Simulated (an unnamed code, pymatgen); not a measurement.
# Zn3Mo: diffraction from a script

Aim: the powder lines of Zn3Mo, from the structure by a short script. A made-up structure: cell and coordinates come from a r2SCAN relaxation of a made-up starting structure.

Library: pymatgen 2026.9.24; kinematic powder X-ray diffraction, neutral independent atoms without anomalous dispersion, Lorentz-polarisation factor of an unpolarised beam without monochromator.

## Run 1: X-rays of λ = 0.7749 Å

File sample.cif:

```cif
data_sample
_cell_length_a 5.36752
_cell_length_b 5.36752
_cell_length_c 4.53403
_cell_angle_alpha 90.0000
_cell_angle_beta 90.0000
_cell_angle_gamma 120.0000
_space_group_name_H-M_alt 'P6_3/mmc'
_space_group_IT_number 194
loop_
_space_group_symop_operation_xyz
  'x,y,z'
  '-x,-y,-z'
  'x-y,x,z+1/2'
  '-x+y,-x,-z+1/2'
  '-y,x-y,z'
  'y,-x+y,-z'
  '-x,-y,z+1/2'
  'x,y,-z+1/2'
  '-x+y,-x,z'
  'x-y,x,-z'
  'y,-x+y,z+1/2'
  '-y,x-y,-z+1/2'
  '-y,-x,-z+1/2'
  'y,x,z+1/2'
  '-x,-x+y,-z'
  'x,x-y,z'
  '-x+y,y,-z+1/2'
  'x-y,-y,z+1/2'
  'y,x,-z'
  '-y,-x,z'
  'x,x-y,-z+1/2'
  '-x,-x+y,z+1/2'
  'x-y,-y,-z'
  '-x+y,y,z'
loop_
_atom_site_label
_atom_site_type_symbol
_atom_site_fract_x
_atom_site_fract_y
_atom_site_fract_z
_atom_site_occupancy
  Mo1 Mo 0.666667 0.333333 0.250000 1
  Zn1 Zn 0.33462 0.16731 0.750000 1
```

File run.py:

```python
from pymatgen.analysis.diffraction.xrd import XRDCalculator
from pymatgen.core import Structure

s = Structure.from_file("sample.cif")
print(s.composition.formula, "|", len(s), "sites | density %.3f g/cm^3" % s.density)
calc = XRDCalculator(wavelength=0.7749, debye_waller_factors={"Mo": 1.2, "Zn": 1.46})
pat = calc.get_pattern(s, two_theta_range=(2, 40))
print("two_theta,d_spacing,intensity,reflections")
for tt, d, i, hkls in zip(pat.x, pat.d_hkls, pat.y, pat.hkls):
    if i < 2:
        continue
    print(f"{tt:.3f},{d:.4f},{i:.2f}," + " ".join("(" + " ".join(map(str, h["hkl"])) + ")x%d" % h["multiplicity"] for h in hkls))
```

```console
$ python run.py
```

```text
Zn6 Mo2 | 8 sites | density 8.577 g/cm^3
two_theta,d_spacing,intensity,reflections
13.712,3.2457,2.66,(1 0 -1 1)x12
19.192,2.3242,23.94,(2 0 -2 0)x6
19.681,2.2670,29.60,(0 0 0 2)x2
21.594,2.0683,100.00,(2 0 -2 1)x12
27.625,1.6229,14.49,(2 0 -2 2)x12
33.565,1.3419,13.75,(4 -2 -2 0)x6
35.612,1.2670,16.15,(2 0 -2 3)x12
39.209,1.1548,14.15,(4 -2 -2 2)x12
39.975,1.1335,2.16,(0 0 0 4)x2
```

Time and hardware: 1.5 s on 4 threads of Arm Neoverse V1 (shared host), peak memory 0.18 GiB.

9 lines are printed; the strongest is 201 at 21.59° (d = 2.068 Å).

## Run 2: X-rays of λ = 0.7749 Å, another structure (Zn3Mo, Pm-3m)

sample.cif:

```cif
data_sample
_cell_length_a 3.82541
_cell_length_b 3.82541
_cell_length_c 3.82541
_cell_angle_alpha 90.0000
_cell_angle_beta 90.0000
_cell_angle_gamma 90.0000
_space_group_name_H-M_alt 'Pm-3m'
_space_group_IT_number 221
loop_
_space_group_symop_operation_xyz
  'x,y,z'
  '-x,-y,-z'
  '-y,x,z'
  'y,-x,-z'
  '-x,-y,z'
  'x,y,-z'
  'y,-x,z'
  '-y,x,-z'
  'x,-y,-z'
  '-x,y,z'
  '-y,-x,-z'
  'y,x,z'
  '-x,y,-z'
  'x,-y,z'
  'y,x,-z'
  '-y,-x,z'
  'z,x,y'
  '-z,-x,-y'
  'z,-y,x'
  '-z,y,-x'
  'z,-x,-y'
  '-z,x,y'
  'z,y,-x'
  '-z,-y,x'
  '-z,x,-y'
  'z,-x,y'
  '-z,-y,-x'
  'z,y,x'
  '-z,-x,y'
  'z,x,-y'
  '-z,y,x'
  'z,-y,-x'
  'y,z,x'
  '-y,-z,-x'
  'x,z,-y'
  '-x,-z,y'
  '-y,z,-x'
  'y,-z,x'
  '-x,z,y'
  'x,-z,-y'
  '-y,-z,x'
  'y,z,-x'
  '-x,-z,-y'
  'x,z,y'
  'y,-z,-x'
  '-y,z,x'
  'x,-z,y'
  '-x,z,-y'
loop_
_atom_site_label
_atom_site_type_symbol
_atom_site_fract_x
_atom_site_fract_y
_atom_site_fract_z
_atom_site_occupancy
  Mo1 Mo 0.000000 0.000000 0.000000 1
  Zn1 Zn 0.500000 0.500000 0.000000 1
```

```console
$ python run.py
```

```text
Zn3 Mo1 | 4 sites | density 8.667 g/cm^3
two_theta,d_spacing,intensity,reflections
11.626,3.8254,2.61,(1 0 0)x6
16.470,2.7050,2.06,(1 1 0)x12
20.207,2.2086,100.00,(1 1 1)x8
23.374,1.9127,47.23,(2 0 0)x6
33.294,1.3525,26.00,(2 2 0)x12
39.257,1.1534,25.76,(3 1 1)x24
```

Run time: 1.5 s on 4 threads of Arm Neoverse V1 (shared host), peak memory 0.18 GiB.

6 lines are printed; the strongest is 111 at 20.21° (d = 2.209 Å).

**Reading.** The cell of run 1 is hexagonal, P6_3/mmc. In the true structure no condition holds for general hkl: the lattice is primitive. Further conditions: hhl: l=2n (conditions on zones mark glide planes, those on rows screw axes). Absences alone leave P31c, P-31c, P6_3mc, P-62c and P6_3/mmc; intensities must choose among them. pymatgen writes hexagonal indices with four numbers and prints one member of each family of equal d, which need not be the member that the centring allows; its multiplicities count absent members too.

[Logs are printed without paths, hosts, clocks, repeated set-up lines and the standing remarks that a program may print on its own settings, such as how far it seeks lower states.]

[A formula made up here can match a known compound.]
